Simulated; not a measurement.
# GeF2 (model cell, started as fluorite): a soft mode frozen in, part 2 of 2

Aim: this structure of GeF2 (model cell, started as fluorite) is to be tested for unstable modes, and one is followed downhill.

DFT PBEsol, scalar-relativistic, plane waves, PAW.

So far, highest frequency on the path or at a solved wavevector (cm⁻¹): step 2 (response at finite wavevector) 376. Also lowest frequency on the path (cm⁻¹): step 2 -143.

The structure was built from a prototype and need not be the compound's stable phase.

### 4. The mode frozen in, largest atomic shift 0.22 Å

The atoms are moved along the unstable eigenvector, the largest shift by 0.22 Å, with the cell fixed.

Contents of input.yaml:

```yaml
crystal:
  lattice:
    - [0.0, -2.7266772251, -2.7266772251]
    - [0.0, 2.7266772251, -2.7266772251]
    - [10.9067089003, 0.0, 0.0]
  atoms:
    - { symbol: Ge, position: [0.5, 0.5, 0.75] }
    - { symbol: Ge, position: [0.5, 0.5, 0.25] }
    - { symbol: Ge, position: [-0.0355435416, 0.0, 0.5] }
    - { symbol: Ge, position: [0.0355435416, 0.0, 0.0] }
    - { symbol: F, position: [-0.0150446315, 0.5, 0.875] }
    - { symbol: F, position: [0.0150446315, 0.5, 0.375] }
    - { symbol: F, position: [0.5570524045, 0.0, 0.625] }
    - { symbol: F, position: [0.4429475955, 0.0, 0.125] }
    - { symbol: F, position: [-0.0150446315, 0.5, 0.125] }
    - { symbol: F, position: [0.0150446315, 0.5, 0.625] }
    - { symbol: F, position: [0.4429475955, 0.0, 0.875] }
    - { symbol: F, position: [0.5570524045, 0.0, 0.375] }
kpoints:
  mp_grid: { grid: [6, 6, 2] }
hamiltonian:
  xc: pbesol
scf:
  occupations: { method: gaussian, width: 0.02 }
output:
  forces: true
  stress: true
  eigenvalues: true
```

Command:

```bash
> dft run input.yaml --threads 4 --pin off --max-ram 7168MiB --backend cpu --events-out ev --progress --plain --runs-dir out
```

Numbers of over 12 decimals in the logs are rounded to 6 here.

Log:

```text
[...]
Crystal: 12 atoms, lattice volume = 162.178 Å³
Basis set: ecut = 420 eV, 3245 PW (Γ), exchange–correlation on 54×54×150 points (8 copies of the dense FFT grid, shifted against one another)
Bands: 68, of which v1, the nominal top of the filled ones, is band 56 counted from 1 (55 counted from 0)
Symmetry: 8 space group operations
[...]
k-points: 32 of 72
[...]
k-point 0: bands = [... 52 lower, 2.8295, 3.5840, 3.9323, 4.7062, 8.7390, 8.9403, 9.6302, 10.1871, ... 5 higher]
  k-point 1: bands = [... 52 lower, 2.8771, 2.8771, 4.4667, 4.4667, 8.7721, 8.7721, 10.1303, 10.1303, ... 5 higher]
  k-point 2: bands = [... 52 lower, 2.9205, 3.9970, 4.3580, 4.8293, 9.2195, 9.2284, 9.7564, 9.8622, ... 5 higher]
  k-point 31: bands = [... 52 lower, 4.5442, 4.5442, 4.9914, 4.9914, 9.1509, 9.1509, 9.3091, 9.3091, ... 5 higher]
[key lines of the parts left out:]
SCF converged after 8 iterations
Free energy (F): -23418.026031 eV
Fermi energy:    6.871788 eV
P = ⅓ Tr σ = 1.5698 GPa (15.698 kbar)
```

Wall time 6.1 s (4 threads of Arm Neoverse V1, shared host); peak memory 0.68 GiB; 23 s of CPU time.

A gap read on the k-mesh alone can miss the band edges.

This step gave:

```yaml
pressure: 1.570 GPa
gap_on_the_k_mesh: 3.483 eV
energy_from_the_undistorted_cell: -7.504 meV/atom
```

The energy, extrapolated to zero smearing, is -7.50 meV/atom against the undistorted cell.

### 5. Energy along the mode, all amplitudes (two of the runs are shown above)

An imaginary frequency means negative curvature, so the energy should fall and then rise again as anharmonic terms take over.

This step gave:

```
depth at the lowest point sampled  : 7.504 meV/atom
largest atomic shift at that point : 0.22 Å
```

Energy from the parent against largest atomic shift:

| largest atomic shift (Å) | energy from the parent (meV/atom) |
| --- | --- |
| 0.000 | 0 |
| 0.040 | -0.563 |
| 0.080 | -2.12 |
| 0.140 | -5.37 |
| 0.220 | -7.50 |
| 0.320 | 5.39 |

Displacement at unit largest shift by atom:

| atom | x (Å) | y (Å) | z (Å) | size |
| --- | --- | --- | --- | --- |
| Ge1 | 0.000 | 0.000 | 0.000 | 0.000 |
| Ge2 | 0.000 | 0.000 | 0.000 | 0.000 |
| Ge3 | 0.000 | 0.441 | 0.441 | 0.624 |
| Ge4 | 0.000 | -0.441 | -0.441 | 0.624 |
| F5 | 0.000 | 0.186 | 0.186 | 0.263 |
| F6 | 0.000 | -0.186 | -0.186 | 0.263 |
| F7 | 0.000 | -0.707 | -0.707 | 1.000 |
| F8 | 0.000 | 0.707 | 0.707 | 1.000 |
| F9 | 0.000 | 0.186 | 0.186 | 0.263 |
| F10 | 0.000 | -0.186 | -0.186 | 0.263 |
| F11 | 0.000 | 0.707 | 0.707 | 1.000 |
| F12 | 0.000 | -0.707 | -0.707 | 1.000 |

The lowest of the steps tried is at 0.22 Å, 7.50 meV/atom below the parent; the bottom of the well need not coincide with a step.

### 6. Relaxing from the distorted cell

Starting from the lowest point found, all atoms and the cell are let go, so that strain and other modes of the same symmetry can join in.

Edit input.yaml of step 4 so:

```diff
@@ -23,3 +23,3 @@
 scf:
-  occupations: { method: gaussian, width: 0.02 }
+  occupations: { method: fixed }
 output:
@@ -28 +28,6 @@
   eigenvalues: true
+relax:
+  adjacent_minimum: "off"
+  f_tol: 0.002
+  max_steps: 120
+  cell: { stress_tol: 0.03 }
```

Log:

```text
[...]
Crystal: 12 atoms, lattice volume = 162.178 Å³
Basis set: ecut = 420 eV, 3245 PW (Γ), exchange–correlation on 54×54×150 points (8 copies of the dense FFT grid, shifted against one another)
Bands: 68, of which v1, the nominal top of the filled ones, is band 56 counted from 1 (55 counted from 0)
Symmetry: 8 space group operations
[...]
k-points: 32 of 72
[...]
SCF iter   1: F=—  HF=-23418.079160 eV  |F-HF|=—  |Δ(HF+E_count)|=         —  Δρ=1.39e-2  dr2=1.98e-1  ethr=1.77e-3  ⟨swp⟩=4.0  Hψ=6982  notcnv=0  defer=239
[...]
SCF iter   8: F=-23418.026031 eV  HF=-23418.026031 eV  |F-HF|=5.44e-8  |Δ(HF+E_count)|=   6.88e-7  Δρ=3.68e-6  dr2=2.08e-8  ethr=8.93e-11  ⟨swp⟩=9.0  Hψ=9499  notcnv=0
SCF 1 converged in 8 iterations: F = -23418.026031 eV  dr2 = 2.08e-8
[...]
relax step   1: F+E_penalty+E_count = -23418.02603058 eV  Δ(F+E_penalty+E_count) = +0.000e0 eV  max|allowed force component| = 1.373e-1 eV/Å  Δτ_max = 0.0000 Å  P = +1.570 GPa  Ω = 162.178 Å³  (8 SCF iters, dr2 threshold 1.00e-7 eV, accepted)
Crystal: 12 atoms, lattice volume = 165.085 Å³
Basis set: ecut = 420 eV, 3269 PW (Γ), exchange–correlation on 54×54×150 points (8 copies of the dense FFT grid, shifted against one another)
[...]
iter 1 solved again at ethr=1.67e-5 eV; its pass at ethr=3.10e-3 eV (dr2=1.87e-2 eV) is discarded
[...]
SCF iter   7: F=-23418.045791 eV  HF=-23418.045790 eV  |F-HF|=3.82e-7  |Δ(HF+E_count)|=   1.95e-6  Δρ=1.25e-5  dr2=2.86e-7  ethr=1.07e-9  ⟨swp⟩=5.0  Hψ=7133  notcnv=0
SCF 2 converged in 7 iterations: F = -23418.045791 eV  dr2 = 2.86e-7
relax step   2: F+E_penalty+E_count = -23418.04579057 eV  Δ(F+E_penalty+E_count) = -1.976e-2 eV  max|allowed force component| = 5.040e-2 eV/Å  Δτ_max = 0.0209 Å  P = -0.143 GPa  Ω = 165.085 Å³  energy of the carried Pulay correction = -1.158e-2 eV  (7 SCF iters, dr2 threshold 1.20e-6 eV, accepted)
Crystal: 12 atoms, lattice volume = 164.968 Å³
Basis set: ecut = 420 eV, 3285 PW (Γ), exchange–correlation on 54×54×150 points (8 copies of the dense FFT grid, shifted against one another)
[...]
SCF iter   5: F=-23418.048870 eV  HF=-23418.048870 eV  |F-HF|=1.54e-8  |Δ(HF+E_count)|=   7.88e-8  Δρ=1.28e-5  dr2=1.64e-7  ethr=7.93e-10  ⟨swp⟩=3.0  Hψ=5377  notcnv=0
SCF 3 converged in 5 iterations: F = -23418.048870 eV  dr2 = 1.64e-7
relax step   3: F+E_penalty+E_count = -23418.04887036 eV  Δ(F+E_penalty+E_count) = -3.080e-3 eV  max|allowed force component| = 3.923e-2 eV/Å  Δτ_max = 0.0038 Å  P = -0.052 GPa  Ω = 164.968 Å³  energy of the carried Pulay correction = -1.112e-2 eV  (5 SCF iters, dr2 threshold 8.88e-7 eV, accepted)
[... from here on, the SCF cycles and remarks between the steps are left out ...]
relax step   4: F+E_penalty+E_count = -23418.05156842 eV  Δ(F+E_penalty+E_count) = -2.698e-3 eV  max|allowed force component| = 2.803e-2 eV/Å  Δτ_max = 0.0249 Å  P = +0.035 GPa  Ω = 165.002 Å³  energy of the carried Pulay correction = -1.125e-2 eV  (7 SCF iters, dr2 threshold 1.65e-7 eV, accepted)
relax step   5: F+E_penalty+E_count = -23418.05148139 eV  Δ(F+E_penalty+E_count) = +8.703e-5 eV  max|allowed force component| = 5.523e-3 eV/Å  Δτ_max = 0.0168 Å  P = +0.027 GPa  Ω = 165.317 Å³  energy of the carried Pulay correction = -1.249e-2 eV  (7 SCF iters, dr2 threshold 4.91e-8 eV, accepted)
relax step   6: F+E_penalty+E_count = -23418.05127340 eV  Δ(F+E_penalty+E_count) = +2.080e-4 eV  max|allowed force component| = 3.416e-3 eV/Å  Δτ_max = 0.0054 Å  P = -0.019 GPa  Ω = 165.378 Å³  energy of the carried Pulay correction = -1.273e-2 eV  (7 SCF iters, dr2 threshold 2.44e-9 eV, accepted)
relax step   7: F+E_penalty+E_count = -23418.05136468 eV  Δ(F+E_penalty+E_count) = -9.128e-5 eV  max|allowed force component| = 2.209e-4 eV/Å  Δτ_max = 0.0011 Å  P = +0.001 GPa  Ω = 165.357 Å³  energy of the carried Pulay correction = -1.265e-2 eV  (6 SCF iters, dr2 threshold 7.29e-10 eV, accepted)
relax step   8: F+E_penalty+E_count = -23418.06720747 eV  Δ(F+E_penalty+E_count) = -1.584e-2 eV  max|allowed force component| = 3.795e-4 eV/Å  Δτ_max = 0.0000 Å  P = +0.190 GPa  Ω = 165.357 Å³  stress off target by 2.88e-1 GPa  SCF on the basis re-selected at this cell (its energy is not comparable with the rows above)  (8 SCF iters)
relax step   9: F+E_penalty+E_count = -23418.06614078 eV  Δ(F+E_penalty+E_count) = +1.067e-3 eV  max|allowed force component| = 8.805e-4 eV/Å  Δτ_max = 0.0058 Å  P = +0.020 GPa  Ω = 165.762 Å³  energy of the carried Pulay correction = -1.619e-3 eV  (6 SCF iters, dr2 threshold 2.07e-7 eV, accepted)
relax step  10: F+E_penalty+E_count = -23418.06771274 eV  Δ(F+E_penalty+E_count) = -1.572e-3 eV  max|allowed force component| = 8.877e-4 eV/Å  Δτ_max = 0.0000 Å  P = +0.029 GPa  Ω = 165.762 Å³  stress off target by 5.22e-2 GPa  SCF on the basis re-selected at this cell (its energy is not comparable with the rows above)  (8 SCF iters)
relax step  11: F+E_penalty+E_count = -23418.06743976 eV  Δ(F+E_penalty+E_count) = +2.730e-4 eV  max|allowed force component| = 3.490e-4 eV/Å  Δτ_max = 0.0020 Å  P = +0.002 GPa  Ω = 165.837 Å³  energy of the carried Pulay correction = -2.953e-4 eV  (6 SCF iters, dr2 threshold 6.82e-9 eV, accepted)
[...]
SCF iter   7: F=-23418.067806 eV  HF=-23418.067806 eV  |F-HF|=5.09e-11  |Δ(HF+E_count)|=  2.69e-10  Δρ=1.14e-7  dr2=1.75e-11  ethr=1.00e-12  ⟨swp⟩=8.1  Hψ=9997  notcnv=0
SCF 12 converged in 7 iterations: F = -23418.067806 eV  dr2 = 1.75e-11
relax step  12: F+E_penalty+E_count = -23418.06780591 eV  Δ(F+E_penalty+E_count) = -3.661e-4 eV  max|allowed force component| = 3.454e-4 eV/Å  Δτ_max = 0.0000 Å  P = +0.003 GPa  Ω = 165.837 Å³  stress off target by 7.63e-3 GPa  SCF on the basis re-selected at this cell (its energy is not comparable with the rows above)  (7 SCF iters)
[...]
SCF converged after 7 iterations
Free energy (F): -23418.067806 eV
[...]
Internal energy: -23418.067806 eV  (E = F + TS)
E sigma→0 (E₀):  -23418.067806 eV
Fermi energy:    4.754643 eV
[...]
--- Forces (eV/Å), atoms counted from 1 ---
  atom   1  Ge     0.00000000     0.00000000     0.00000000
  atom   2  Ge     0.00000000     0.00000000    -0.00000000
  atom   3  Ge     0.00000000     0.00006000     0.00006000
  atom   4  Ge     0.00000000    -0.00006000    -0.00006000
  atom   5  F      0.00034537     0.00005268     0.00005268
  atom   6  F      0.00034537    -0.00005268    -0.00005268
  atom   7  F     -0.00014635    -0.00019786    -0.00019786
  atom   8  F     -0.00014635     0.00019786     0.00019786
  atom   9  F     -0.00034537     0.00005268     0.00005268
  atom  10  F     -0.00034537    -0.00005268    -0.00005268
  atom  11  F      0.00014635     0.00019786     0.00019786
  atom  12  F      0.00014635    -0.00019786    -0.00019786
  max |Σ_I F_I| component: 2.71e-20 eV/Å
--- Stress (GPa, compression-positive) ---
       -0.001584       0.000000      -0.000000
        0.000000       0.005233      -0.002392
       -0.000000      -0.002392       0.005233
  P = ⅓ Tr σ = 0.0030 GPa (0.030 kbar)
--- Band table (eV; the first three rows and the last of 32) ---
  k-point 0: bands = [... 52 lower, 2.7134, 3.2557, 3.6514, 4.2850, 8.3618, 8.4681, 9.3239, 9.7989, ... 8 higher]
  k-point 1: bands = [... 52 lower, 2.7231, 2.7231, 4.0813, 4.0813, 8.3661, 8.3661, 9.7473, 9.7473, ... 8 higher]
  k-point 2: bands = [... 52 lower, 2.7011, 3.6558, 4.0330, 4.4156, 8.7541, 8.8142, 9.4348, 9.5097, ... 8 higher]
  k-point 31: bands = [... 52 lower, 4.3396, 4.3396, 4.6375, 4.6375, 8.8284, 8.8284, 9.0332, 9.0332, ... 8 higher]
--- Relaxed structure (9 steps of the walk, 9 accepted, 3 SCFs on fresh bases) ---
  F+E_penalty+E_count = -23418.06780591 eV   max|allowed force component| = 3.454e-4 eV/Å   (the final SCF, on the basis selected at the relaxed cell)
  cell:  # Å, volume = 165.8372 Å³
    - [0, -2.762821, -2.762821]
    - [0, 2.778719, -2.778719]
    - [10.800764, 0, 0]
  atoms:
    - { symbol: Ge, position: [0.500000, 0.500000, 0.75] }
    - { symbol: Ge, position: [0.500000, 0.500000, 0.250000] }
    - { symbol: Ge, position: [-0.035744, 0.0, 0.500000] }
    - { symbol: Ge, position: [0.035744, 0.0, 0] }
    - { symbol: F, position: [-0.027372, 0.5, 0.873453] }
    - { symbol: F, position: [0.027372, 0.5, 0.373453] }
    - { symbol: F, position: [0.569335, 0.0, 0.626578] }
    - { symbol: F, position: [0.430665, 0.0, 0.126578] }
    - { symbol: F, position: [-0.027372, 0.5, 0.126547] }
    - { symbol: F, position: [0.027372, 0.5, 0.626547] }
    - { symbol: F, position: [0.430665, 0.0, 0.873422] }
    - { symbol: F, position: [0.569335, 0.0, 0.373422] }
```

Run time: 85 s. Hardware: 4 threads; peak memory 0.71 GiB; 5.5 min of CPU time.

The steps of the relaxation:

| step | energy less that of the first step (eV) | largest force component (eV/Å) | pressure (GPa) | volume (Å³) |
| --- | --- | --- | --- | --- |
| 1 | 0.0000 | 0.1373 | 1.57 | 162.18 |
| 2 | -0.0198 | 0.0504 | -0.14 | 165.08 |
| 3 | -0.0228 | 0.0392 | -0.05 | 164.97 |
| 4 | -0.0255 | 0.0280 | 0.03 | 165.00 |
| 5 | -0.0254 | 0.0055 | 0.03 | 165.32 |
| 6 | -0.0252 | 0.0034 | -0.02 | 165.38 |
| 7 | -0.0253 | 0.0002 | 0.00 | 165.36 |
| 8* | -0.0412 | 0.0004 | 0.19 | 165.36 |
| 9 | -0.0401 | 0.0009 | 0.02 | 165.76 |
| 10* | -0.0417 | 0.0009 | 0.03 | 165.76 |
| 11 | -0.0414 | 0.0003 | 0.00 | 165.84 |
| 12* | -0.0418 | 0.0003 | 0.00 | 165.84 |

Relaxation steps marked * repeat the geometry before them on a plane-wave basis chosen anew for their cell, so energy and pressure can jump there.

The run keeps the 8 symmetry operations that it works with, so distortions that break them were not tested.

| cell as run | before | after | change |
| --- | --- | --- | --- |
| a (Å) | 3.856 | 3.907 | +1.3 % |
| b (Å) | 3.856 | 3.930 | +1.9 % |
| c (Å) | 10.907 | 10.801 | -1.0 % |
| volume (Å³/atom) | 13.51 | 13.82 | +2.3 % |

The atoms that moved most (Å, as changes of fractional coordinates times the final cell):

| atom | dx | dy | dz | length |
| --- | --- | --- | --- | --- |
| F10 | 0.017 | -0.034 | -0.034 | 0.051 |
| F6 | -0.017 | -0.034 | -0.034 | 0.051 |
| F9 | 0.017 | 0.034 | 0.034 | 0.051 |
| F5 | -0.017 | 0.034 | 0.034 | 0.051 |
| F8 | 0.017 | 0.034 | 0.034 | 0.051 |
| F11 | -0.017 | 0.034 | 0.034 | 0.051 |
| F12 | -0.017 | -0.034 | -0.034 | 0.051 |
| F7 | 0.017 | -0.034 | -0.034 | 0.051 |

The relaxed structure:

```xyz
12
Lattice="0.0000 -2.7628 -2.7628 0.0000 2.7787 -2.7787 10.8008 0.0000 0.0000" Properties=species:S:1:pos:R:3 pbc="T T T"
Ge    8.1006    0.0079   -2.7708
Ge    2.7002    0.0079   -2.7708
Ge    5.4004    0.0988    0.0988
Ge    0.0000   -0.0988   -0.0988
F     9.4340    1.4650   -1.3137
F     4.0336    1.3137   -1.4650
F     6.7675   -1.5730   -1.5730
F     1.3671   -1.1898   -1.1898
F     1.3668    1.4650   -1.3137
F     6.7672    1.3137   -1.4650
F     9.4336   -1.1898   -1.1898
F     4.0332   -1.5730   -1.5730
```

This step gave:

- pressure: 0.002961 GPa
- gap on the k-mesh: 3.558 eV
- volume per atom: 13.82 Å³

The distorted start has space group Pmma; the relaxation ends in Pmma.

### 7. The phases reached

The phases reached along the modes that were followed are set side by side.

Energies are those of the first relaxation, on the mesh of the frozen mode; space group, volume and gap are those of the last relaxation. Phases, by row:

| mode frozen in | space group | energy from parent (meV/atom) | volume (Å³/atom) | gap on mesh (eV) | lowest zone-centre optical mode (cm⁻¹) | largest shift (Å) |
| --- | --- | --- | --- | --- | --- | --- |
| parent | Fm-3m | 0 | 13.52 | 3.707 | – | – |
| q = (0, 0.25, -0.25), 132i cm⁻¹ | Pnma | -144.8 | 15.68 | 4.102 | – | 1.033 |
| q = (0, 0.25, 0.25), 130i cm⁻¹ | Cmcm | -17.3 | 13.98 | 3.446 | – | 0.268 |
| q = (0, 0.25, 0.25), 130i cm⁻¹ | P4_12_12 | -160.8 | 18.96 | 4.468 | – | 0.797 |
| q = (0, 0.25, 0.25), 130i cm⁻¹ | Pmma | -10.98 | 13.82 | 3.558 | – | 0.271 |

### 8. What came out

```
unstable mode of the parent                                                      : q = (0, 0.25, 0.25), 130i cm⁻¹
depth at the lowest point sampled                                                : 7.50 meV/atom
largest atomic shift at that point                                               : 0.22 Å
space group reached (within 0.01 Å)                                              : Pmma
energy gained over the parent (first relaxation, on the mesh of the frozen mode) : 11.0 meV/atom
volume per atom, phase reached                                                   : 13.8 Å³
gap on the k-mesh, phase reached                                                 : 3.56 eV
```

What this shows: Along this mode the structure falls into Pmma, 11.0 meV/atom below the parent. At the parent's cell the well is 7.504 meV/atom deep on the steps tried, with its lowest point at a shift of 0.22 Å. Relaxing atoms and cell changes the gain by +3.48 meV/atom against the lowest step (energies at zero smearing). The modes of the phase reached were not computed on this path. Of the 4 patterns followed to their end from this parent, this one ends 150 meV/atom above the lowest, P4_12_12. Each path keeps the symmetry of its pattern, so a lower phase may lie along a pattern not tried. The program warns that the interpolation holds no quadrupole term, so branches close to Γ can be off in this crystal. The starting cell was built on a prototype and not taken from a measurement, so the phase need not exist.

[Logs are printed without paths, hosts, clocks, repeated set-up lines and the standing remarks that a program may print on its own settings, such as how far it seeks lower states.]

[Hosts, paths, dates, database ids (printed as entryN), source tags and the programs' standing remarks are cut or masked in the printed files.]
